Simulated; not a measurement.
# Scatterers in a linear Ge chain

Aim: how strongly do single defects scatter electrons in this chain?

Program: an electronic-structure code. Level of theory: DFT PBE, plane waves, PAW; relaxation of a chain's period, in the first sound run; inputs show where later runs differ. Results are calculated unless marked as measured.

**1. The starting structure**

The cell holds 1 atom: 1 Ge. Cell: a = 7.500 Å, b = 7.500 Å, c = 2.232 Å, α = 90.0°, β = 90.0°, γ = 90.0°. Vacuum lies along a and b. The structure's axis is c.

**2. Relaxing the period**

Band widths follow the bond lengths, so the chain is relaxed first. The atoms and the third cell vector are free; the box across stays fixed as vacuum. Moments are seeded so that a magnetic state can form if it lies lower. A Fermi-Dirac smearing is set since the result may be a metal. The pressure printed is a third of the stress's trace over the whole box, vacuum included; only the stress along the axis is relaxed.

File input.yaml:

```yaml
crystal:
  lattice:
    - [7.5, 0.0, 0.0]
    - [0.0, 7.5, 0.0]
    - [0.0, 0.0, 2.232]
  atoms:
    - { symbol: Ge, position: [0.5, 0.5, 0.0], spin: 0.3 }
magnetization:
  spin_polarized: true
kpoints:
  mp_grid: { grid: [1, 1, 36] }
scf:
  occupations: { method: fermi_dirac, width: 0.05 }
hamiltonian:
  xc: pbe
relax:
  cell: { fix: [a, b, alpha, beta, gamma] }
  max_steps: 60
```

Launch:

```bash
dft run input.yaml --threads 4 --pin off --max-ram 8192MiB --backend cpu --events-out ev --progress --plain --runs-dir out
```

Numbers of over 12 decimals in the logs are rounded to 6 here.

The log of the run:

```text
Engine: dft, aarch64-unknown-linux-gnu
Pseudopotentials: kind: paw
Pseudopotential: Ge, paw, valence charge 14, recommended cutoff 420 eV (normal), Ge.paw
Functional definition: PBE
  parameter kappa = 0.804
  parameter beta = 0.066725
  exchange = pbe_x(kappa = kappa, mu = beta*pi^2/3)
  correlation = pbe_c(beta = beta)
Crystal: 1 atoms, lattice volume = 125.550 Å³
Basis set: ecut = 420 eV, 2463 PW (Γ), exchange–correlation on 108×108×30 points (8 copies of the dense FFT grid, shifted against one another)
Bands: 12, of which v1, the nominal top of the filled ones, is band 7 counted from 1 (6 counted from 0)
Symmetry: 16 space group operations
Space group: P4/mmm (ITA 123), of the structure as read, at distance tolerance 5.0e-5 Å
Magnetic group: BNS 123.339 (UNI 999), of the structure as read, at distance tolerance 5.0e-5 Å
k-points: 19 of 36
Non-local potential: Ge, projectors of the file, l = 0: 2, l = 1: 2, l = 2: 3, l = 3: 1
PAW form: soft (Blöchl's): semilocal exchange-correlation on the pseudo side does not see the compensation charge
PAW one-centre angular grid: Ge, 590 points (default); XC on 64 Gauss nodes
Initial density: superposition of atomic densities (neutral atoms: chi_scale 0, normalization atom)
Starting moments: Σ|m| = 0.3 μB on 1 of 1 site
Initial wavefunctions: pseudopotential atomic-orbital guess
Functional: x = pbe(κ = 0.804, μ = 0.219515), c = pbe(β = 0.066725)
iter 1 solved again at ethr=1.69e-3 eV; its pass at ethr=3.10e-3 eV (dr2=2.36e-1 eV) is discarded
SCF iter   1: F=—  HF=-4293.416451 eV  |F-HF|=—  |Δ(HF+E_count)|=         —  Δρ=1.36e-2 (↑1.34e-2 ↓1.36e-2)  dr2=2.40e-1  dr2_m=1.74e-1  M=0.038 μB ∫|m|=0.038 μB  β_m=0.30  ethr=1.69e-3  ⟨swp⟩=1.0  Hψ=3553  notcnv=0
preconditioner: auto → Resta (q_TF=auto, 1.893 Å⁻¹)  ε∞=1.4  [insulator: Δε(μ)=0.273 eV  Ē_g=10.599 eV  σ=0.050 eV  W_gap=0.64  n_scr=20 (ndim 8)  ℏωp=6.6 eV  f_vac=0.652  D(μ)=0.84/eV (n_scr^D=4)  ε∞_Penn≈1.4  vacuum switching on, ρ_ref=8.1e-3 e/Å³]
spin=Collinear: Resta preconditioning applied to the charge; magnetization (m = ρ↑ − ρ↓) channel mixes plain (no charge-response kernel on spin).
SCF iter   2: F=—  HF=-4293.368333 eV  |F-HF|=—  |Δ(HF+E_count)|=   4.81e-2  Δρ=9.49e-3 (↑9.30e-3 ↓9.49e-3)  dr2=9.28e-2  dr2_m=8.71e-2  M=0.035 μB ∫|m|=0.035 μB  β_m=0.30  ethr=1.69e-3  ⟨swp⟩=2.0  Hψ=616  notcnv=0
SCF iter   3: F=—  HF=-4293.342509 eV  |F-HF|=—  |Δ(HF+E_count)|=   2.58e-2  Δρ=6.38e-3 (↑6.01e-3 ↓6.38e-3)  dr2=2.26e-3  dr2_m=4.34e-2  M=0.027 μB ∫|m|=0.027 μB  β_m=0.30  ethr=6.63e-4  ⟨swp⟩=2.6  Hψ=805  notcnv=0
SCF iter   4: F=—  HF=-4293.344402 eV  |F-HF|=—  |Δ(HF+E_count)|=   1.89e-3  Δρ=4.51e-3 (↑4.19e-3 ↓4.51e-3)  dr2=5.27e-4  dr2_m=2.16e-2  M=0.022 μB ∫|m|=0.022 μB  β_m=0.30  ethr=1.61e-5  ⟨swp⟩=2.0  Hψ=719  notcnv=0  defer=2
SCF iter   5: F=—  HF=-4293.345379 eV  |F-HF|=—  |Δ(HF+E_count)|=   9.77e-4  Δρ=3.12e-3 (↑2.99e-3 ↓3.12e-3)  dr2=2.08e-5  dr2_m=1.07e-2  M=0.018 μB ∫|m|=0.018 μB  β_m=0.30  ethr=3.76e-6  ⟨swp⟩=2.6  Hψ=685  notcnv=0  defer=2
SCF iter   6: F=—  HF=-4293.345903 eV  |F-HF|=—  |Δ(HF+E_count)|=   5.24e-4  Δρ=2.16e-3 (↑2.16e-3 ↓2.16e-3)  dr2=1.25e-6  dr2_m=5.35e-3  M=0.014 μB ∫|m|=0.014 μB  β_m=0.30  ethr=1.49e-7  ⟨swp⟩=2.2  Hψ=765  notcnv=0  defer=2
SCF iter   7: F=—  HF=-4293.346187 eV  |F-HF|=—  |Δ(HF+E_count)|=   2.84e-4  Δρ=1.52e-3 (↑1.52e-3 ↓1.52e-3)  dr2=2.89e-7  dr2_m=2.67e-3  M=0.012 μB ∫|m|=0.012 μB  β_m=0.30  ethr=8.96e-9  ⟨swp⟩=2.0  Hψ=786  notcnv=0  defer=2
Mixer restart at iter 7: flushing history
spin-set hold released at iteration 7 (site moments contracting): the magnetisation degrees of freedom join the quasi-Newton model from the next iteration; the mixer history was flushed
SCF iter   8: F=—  HF=-4293.346341 eV  |F-HF|=—  |Δ(HF+E_count)|=   1.54e-4  Δρ=1.08e-3 (↑1.07e-3 ↓1.08e-3)  dr2=1.68e-7  dr2_m=1.33e-3  M=0.009 μB ∫|m|=0.010 μB  β_m=0.65  ethr=2.06e-9  ⟨swp⟩=2.2  Hψ=737  notcnv=0  defer=2
SCF iter   9: F=—  HF=-4293.346535 eV  |F-HF|=—  |Δ(HF+E_count)|=   1.94e-4  Δρ=5.42e-5 (↑5.30e-5 ↓5.42e-5)  dr2=5.84e-8  dr2_m=3.29e-6  M=0.002 μB ∫|m|=0.003 μB  β_m=0.82  ethr=1.20e-9  ⟨swp⟩=3.1  Hψ=807  notcnv=0  defer=2
SCF iter  10: F=—  HF=-4293.346541 eV  |F-HF|=—  |Δ(HF+E_count)|=   6.55e-6  Δρ=2.64e-5 (↑2.64e-5 ↓2.50e-5)  dr2=4.49e-8  dr2_m=7.46e-7  M=0.001 μB ∫|m|=0.001 μB  β_m=0.91  ethr=4.17e-10  ⟨swp⟩=4.6  Hψ=1366  notcnv=0
SCF iter  11: F=—  HF=-4293.346543 eV  |F-HF|=—  |Δ(HF+E_count)|=   1.72e-6  Δρ=9.78e-6 (↑8.35e-6 ↓9.78e-6)  dr2=1.92e-7  dr2_m=3.58e-8  M=0.000 μB ∫|m|=0.000 μB  β_m=0.72  ethr=3.21e-10  ⟨swp⟩=4.4  Hψ=1400  notcnv=0
SCF iter  12: F=—  HF=-4293.346543 eV  |F-HF|=—  |Δ(HF+E_count)|=   2.06e-7  Δρ=1.89e-6 (↑1.89e-6 ↓1.88e-6)  dr2=1.78e-10  dr2_m=4.04e-9  M=0.000 μB ∫|m|=0.000 μB  β_m=0.86  ethr=3.21e-10  ⟨swp⟩=2.2  Hψ=1600  notcnv=0
SCF iter  13: F=-4293.346543 eV  HF=-4293.346543 eV  |F-HF|=5.46e-12  |Δ(HF+E_count)|=   9.51e-9  Δρ=5.76e-8 (↑2.29e-8 ↓5.76e-8)  dr2=3.60e-12  dr2_m=1.58e-12  M=0.000 μB ∫|m|=0.000 μB  ethr=1.27e-12  ⟨swp⟩=3.2  Hψ=1058  notcnv=0
WARN: the starting moments were not kept: the SCF closed with an absolute magnetisation of 8.9e-7 μB, where they sum to 0.3 μB in size (1 site). That is at most 0.1 of that sum. Measured as dr2_m measures the in/out step, that magnetisation stands 2.3e-13 eV from none, at or under the dr2_threshold of 1.0e-7 eV: it is no larger than a step whose dr2_m would equal this threshold. The system may hold no moment; this SC [...]
SCF 1 converged in 13 iterations: F = -4293.346543 eV  dr2 = 3.60e-12
  greatest PAW one-centre occupation: 0.998 electrons in one spin orbital (limit 2), on the Ge atom at site 0 (counted from 0), in its partial waves of l = 2
relax step   1: F+E_penalty+E_count = -4293.34654263 eV  Δ(F+E_penalty+E_count) = +0.000e0 eV  max|allowed force component| = 0.000e0 eV/Å  Δτ_max = 0.0000 Å  P = +1.355 GPa  Ω = 125.550 Å³  fix = [a, b, alpha, beta, gamma]  reactions: a +0.172, b +0.172 GPa  (13 SCF iters, dr2 threshold 1.00e-7 eV, accepted)
Crystal: 1 atoms, lattice volume = 129.004 Å³
Basis set: ecut = 420 eV, 2511 PW (Γ), exchange–correlation on 108×108×30 points (8 copies of the dense FFT grid, shifted against one another)
Initial density: handed on by an earlier stage of this run
Starting moments: Σ|m| = 0.3 μB on 1 of 1 site; this step starts from the density that it was given
Initial wavefunctions: those handed on with the density
iter 1 solved again at ethr=5.31e-6 eV; its pass at ethr=3.10e-3 eV (dr2=7.43e-4 eV) is discarded
[...]
Basis set: ecut = 420 eV, 2583 PW (Γ), exchange–correlation on 108×108×32 points (8 copies of the dense FFT grid, shifted against one another)
Initial wavefunctions: pseudopotential atomic-orbital guess (no wavefunctions were taken with the density)
iter 1 solved again at ethr=1.05e-6 eV; its pass at ethr=3.10e-3 eV (dr2=1.47e-4 eV) is discarded
SCF iter   1: F=—  HF=-4293.415525 eV  |F-HF|=—  |Δ(HF+E_count)|=         —  Δρ=3.51e-4 (↑3.51e-4 ↓3.51e-4)  dr2=2.73e-5  dr2_m=6.44e-12  M=0.000 μB ∫|m|=0.000 μB  β_m=0.30  ethr=1.05e-6  ⟨swp⟩=2.8  Hψ=3834  notcnv=0
preconditioner: auto → Resta (q_TF=auto, 1.876 Å⁻¹)  ε∞=1.4  [insulator: Δε(μ)=0.318 eV  Ē_g=9.708 eV  σ=0.050 eV  W_gap=0.74  n_scr=20 (ndim 8)  ℏωp=6.5 eV  f_vac=0.674  D(μ)=0.88/eV (n_scr^D=4)  ε∞_Penn≈1.4  vacuum switching on, ρ_ref=6.8e-3 e/Å³]
spin=Collinear: Resta preconditioning applied to the charge; magnetization (m = ρ↑ − ρ↓) channel mixes plain (no charge-response kernel on spin).
SCF iter   2: F=—  HF=-4293.423540 eV  |F-HF|=—  |Δ(HF+E_count)|=   8.01e-3  Δρ=2.45e-4 (↑2.45e-4 ↓2.45e-4)  dr2=7.46e-6  dr2_m=4.32e-12  M=0.000 μB ∫|m|=0.000 μB  β_m=0.43  ethr=1.95e-7  ⟨swp⟩=2.1  Hψ=718  notcnv=0
SCF iter   3: F=—  HF=-4293.433364 eV  |F-HF|=—  |Δ(HF+E_count)|=   9.82e-3  Δρ=1.00e-4 (↑1.00e-4 ↓1.00e-4)  dr2=2.87e-6  dr2_m=1.87e-12  M=0.000 μB ∫|m|=0.000 μB  β_m=0.72  ethr=5.33e-8  ⟨swp⟩=2.4  Hψ=754  notcnv=0
SCF iter   4: F=—  HF=-4293.436232 eV  |F-HF|=—  |Δ(HF+E_count)|=   2.87e-3  Δρ=2.38e-5 (↑2.38e-5 ↓2.38e-5)  dr2=2.78e-7  dr2_m=4.23e-13  M=0.000 μB ∫|m|=0.000 μB  β_m=0.67  ethr=2.05e-8  ⟨swp⟩=3.2  Hψ=942  notcnv=0
SCF iter   5: F=—  HF=-4293.436366 eV  |F-HF|=—  |Δ(HF+E_count)|=   1.34e-4  Δρ=3.64e-6 (↑3.64e-6 ↓3.64e-6)  dr2=1.86e-8  dr2_m=1.28e-13  M=0.000 μB ∫|m|=0.000 μB  β_m=0.62  ethr=1.99e-9  ⟨swp⟩=2.2  Hψ=737  notcnv=0
SCF iter   6: F=—  HF=-4293.436366 eV  |F-HF|=—  |Δ(HF+E_count)|=   4.82e-8  Δρ=8.51e-7 (↑8.51e-7 ↓8.47e-7)  dr2=6.07e-9  dr2_m=6.37e-14  M=0.000 μB ∫|m|=0.000 μB  β_m=0.81  ethr=1.33e-10  ⟨swp⟩=2.9  Hψ=741  notcnv=0
SCF iter   7: F=—  HF=-4293.436366 eV  |F-HF|=—  |Δ(HF+E_count)|=   3.77e-7  Δρ=7.85e-8 (↑7.85e-8 ↓7.69e-8)  dr2=7.31e-11  dr2_m=9.20e-15  M=0.000 μB ∫|m|=0.000 μB  β_m=0.86  ethr=4.34e-11  ⟨swp⟩=2.0  Hψ=540  notcnv=0
SCF iter   8: F=—  HF=-4293.436718 eV  |F-HF|=—  |Δ(HF+E_count)|=   3.52e-4  Δρ=1.34e-6 (↑1.34e-6 ↓1.34e-6)  dr2=2.90e-8  dr2_m=2.42e-15  M=0.000 μB ∫|m|=0.000 μB  β_m=0.86  ethr=1.00e-12  ⟨swp⟩=8.8  Hψ=2168  notcnv=0
SCF iter   9: F=—  HF=-4293.436718 eV  |F-HF|=—  |Δ(HF+E_count)|=   1.00e-9  Δρ=1.32e-6 (↑1.32e-6 ↓1.32e-6)  dr2=2.82e-8  dr2_m=2.36e-15  M=0.000 μB ∫|m|=0.000 μB  β_m=0.62  ethr=1.00e-12  ⟨swp⟩=2.0  Hψ=554  notcnv=0
SCF iter  10: F=—  HF=-4293.436718 eV  |F-HF|=—  |Δ(HF+E_count)|=   2.43e-8  Δρ=1.75e-6 (↑1.75e-6 ↓1.74e-6)  dr2=4.86e-8  dr2_m=3.91e-15  M=0.000 μB ∫|m|=0.000 μB  β_m=0.42  ethr=1.00e-12  ⟨swp⟩=3.1  Hψ=832  notcnv=0
SCF iter  11: F=—  HF=-4293.436718 eV  |F-HF|=—  |Δ(HF+E_count)|=   4.12e-8  Δρ=6.45e-7 (↑6.45e-7 ↓6.43e-7)  dr2=7.04e-9  dr2_m=2.00e-15  M=0.000 μB ∫|m|=0.000 μB  β_m=0.71  ethr=1.00e-12  ⟨swp⟩=3.0  Hψ=814  notcnv=0
SCF iter  12: F=—  HF=-4293.436718 eV  |F-HF|=—  |Δ(HF+E_count)|=   3.15e-9  Δρ=7.06e-7 (↑7.06e-7 ↓7.05e-7)  dr2=8.22e-9  dr2_m=1.89e-15  M=0.000 μB ∫|m|=0.000 μB  β_m=0.78  ethr=1.00e-12  ⟨swp⟩=2.0  Hψ=534  notcnv=0
SCF iter  13: F=—  HF=-4293.436718 eV  |F-HF|=—  |Δ(HF+E_count)|=   8.78e-9  Δρ=5.39e-8 (↑5.39e-8 ↓5.33e-8)  dr2=4.58e-11  dr2_m=3.30e-16  M=0.000 μB ∫|m|=0.000 μB  β_m=0.89  ethr=1.00e-12  ⟨swp⟩=3.0  Hψ=808  notcnv=0
SCF iter  14: F=—  HF=-4293.436718 eV  |F-HF|=—  |Δ(HF+E_count)|=  4.37e-11  Δρ=7.76e-8 (↑7.74e-8 ↓7.76e-8)  dr2=9.70e-11  dr2_m=3.65e-17  M=0.000 μB ∫|m|=0.000 μB  β_m=0.76  ethr=1.00e-12  ⟨swp⟩=2.0  Hψ=538  notcnv=0
SCF iter  15: F=—  HF=-4293.436718 eV  |F-HF|=—  |Δ(HF+E_count)|=  5.37e-11  Δρ=5.13e-8 (↑5.11e-8 ↓5.13e-8)  dr2=4.28e-11  dr2_m=1.55e-17  M=0.000 μB ∫|m|=0.000 μB  β_m=0.57  ethr=1.00e-12  ⟨swp⟩=1.0  Hψ=456  notcnv=0
SCF iter  16: F=-4293.436718 eV  HF=-4293.436718 eV  |F-HF|=9.09e-13  |Δ(HF+E_count)|=  4.55e-11  Δρ=6.86e-9 (↑6.73e-9 ↓6.86e-9)  dr2=7.29e-13  dr2_m=1.83e-17  M=0.000 μB ∫|m|=0.000 μB  ethr=1.00e-12  ⟨swp⟩=4.2  Hψ=1686  notcnv=0
the starting moments were not kept: the SCF closed with an absolute magnetisation of 1.2e-8 μB, where they sum to 0.3 μB in size (1 site). That is at most 0.1 of that sum. Measured as dr2_m measures the in/out step, that magnetisation stands 1.3e-17 eV from none, at or under the dr2_threshold of 1.0e-11 eV: it is no larger than a step whose dr2_m would equal this threshold.
The SCF converged. Along the directions that its mixing steps explored, a Ritz value of the dielectric operator 1 − χ₀K read negative at each of the last 4 readings (its real part and the size of its imaginary part sum to between -24 and -14).
SCF 6 converged in 16 iterations: F = -4293.436718 eV  dr2 = 7.29e-13
relax step   6: F+E_penalty+E_count = -4293.43671837 eV  Δ(F+E_penalty+E_count) = -3.362e-4 eV  max|allowed force component| = 0.000e0 eV/Å  Δτ_max = 0.0000 Å  P = +0.128 GPa  Ω = 132.516 Å³  fix = [a, b, alpha, beta, gamma]  reactions: a +0.176, b +0.176 GPa  stress off target by 3.28e-2 GPa on what of the cell is left free  SCF on the basis re-selected at this cell (its energy is not comparable with the rows above)  (16 SCF iters)
basis re-selected at this cell: Δ(F+E_penalty+E_count) = -3.362e-4 eV, ΔP = +0.004 GPa vs the last step (what re-selecting the basis moved, of the pressure what is left beyond the Pulay correction that the steps carried, after the strain that the cell walked since its last selection, with what the two solves' SCF thresholds leave and, on support functions, any second-order correction that the steps lacked; it is no measure of the basis error at this ecutwfc). The dense FFT grid was sized anew with the basis: this SCF ran on 54×54×16 points, the steps before it on 54×54×15, so part of this shift can come from that change (see relax.cell in the input reference). [rest of the remark cut]
SCF converged after 16 iterations
Magnetization: 0.0000 μB (7.0000 up, 7.0000 down)
Absolute magnetization: 0.0000 μB (∫|ρ↑−ρ↓|, with the PAW one-centre terms)
Spin contamination: 0.0000 ħ² per cell (⟨S²⟩ above its minimum at these occupations)
Per-site moments (μB) at R_I (Å): [(2.6741389475703217e-9, 0.971784)]
Free energy (F): -4293.436718 eV
Harris-Foulkes:  -4293.436718 eV  (|F-HF|=9.09e-13)
Internal energy: -4293.429772 eV  (E = F + TS)
E sigma→0 (E₀):  -4293.433245 eV
Entropy (-TS):   -0.006946 eV (-6.946 meV/atom)
Fermi energy:    -2.628104 eV
--- Per-component energies (eV) ---
  E_band       = -297.822720
  E_kinetic    = 109.034562
  E_local      = -4358.501713  (includes V_loc(G=0)·N_el)
  E_nonlocal   = 415.518704
  E_hartree    = 1952.650167
  E_xc         = -73.903564
  E_vxc        = -62.124549  (∫ρ·V_xc dr)
  E_paw        = -2016.611124  (= ΣΔE_a)
  E_vpaw       = -307.050288  (= ΣTr[D̂ρ^β])
  E_aug_tail   = 0.000287  (compensation charges beyond the density's cutoff)
  E_ewald      = -321.617090
  E_smearing   = -0.006946  (= −TS)
  E_closure    = -0.000000  (closes the sum)
  Σ components = -4293.436718   (vs F -4293.436718, Δ=0.00e0)
--- Forces (eV/Å), atoms counted from 1 ---
  atom   1  Ge     0.00000000     0.00000000     0.00000000
  max |Σ_I F_I| component: 1.01e-28 eV/Å
--- Stress (GPa, compression-positive) ---
        0.175700       0.000000       0.000000
        0.000000       0.175700       0.000000
        0.000000       0.000000       0.032803
  P = ⅓ Tr σ = 0.1281 GPa (1.281 kbar)
--- Relaxed structure (5 steps of the walk, 5 accepted, 1 SCFs on fresh bases) ---
  F+E_penalty+E_count = -4293.43671837 eV   max|allowed force component| = 0.000e0 eV/Å   (the final SCF, on the basis selected at the relaxed cell)
  cell:  # Å, volume = 132.5159 Å³
    - [7.5, 0.0, 0.0]
    - [0.0, 7.5, 0.0]
    - [0.0, 0.0, 2.355839]
  atoms:
    - { symbol: Ge, position: [0.5, 0.5, 0.0] }
```

It took 7.2 s on 4 threads of Arm Neoverse V1, shared host; peak memory 0.39 GiB; 26 s of CPU time.

Step by step:

| step | energy less that of the first step (eV) | largest force component (eV/Å) | pressure (GPa) | volume (Å³) |
| --- | --- | --- | --- | --- |
| 1 | 0.0000 | 0.0000 | 1.35 | 125.55 |
| 2 | -0.0663 | 0.0000 | 0.86 | 129.00 |
| 3 | -0.0862 | 0.0000 | -0.10 | 134.14 |
| 4 | -0.0895 | 0.0000 | 0.04 | 132.99 |
| 5 | -0.0898 | 0.0000 | 0.12 | 132.52 |
| 6* | -0.0902 | 0.0000 | 0.13 | 132.52 |

Relaxation steps marked * repeat the geometry before them on a plane-wave basis chosen anew for their cell, so energy and pressure can jump there.

| cell as run | before | after | change |
| --- | --- | --- | --- |
| c (Å) | 2.232 | 2.356 | +5.5 % |

Final coordinates:

```xyz
1
Lattice="7.5000 0.0000 0.0000 0.0000 7.5000 0.0000 0.0000 0.0000 2.3558" Properties=species:S:1:pos:R:3
Ge    3.7500    3.7500    0.0000
```

This step gave:

| Item | Value |
| --- | --- |
| energy at zero smearing | -4293.4332 eV |
| cell length along the wire | 2.356 Å |

The cell's length comes to 2.356 Å with no moment.

[end of part 1 of 5]

[Logs are printed without paths, hosts, clocks, repeated set-up lines and the standing remarks that a program may print on its own settings, such as how far it seeks lower states.]

[Hosts, paths, dates, database ids (printed as entryN), source tags and the programs' standing remarks are cut or masked in the printed files.]
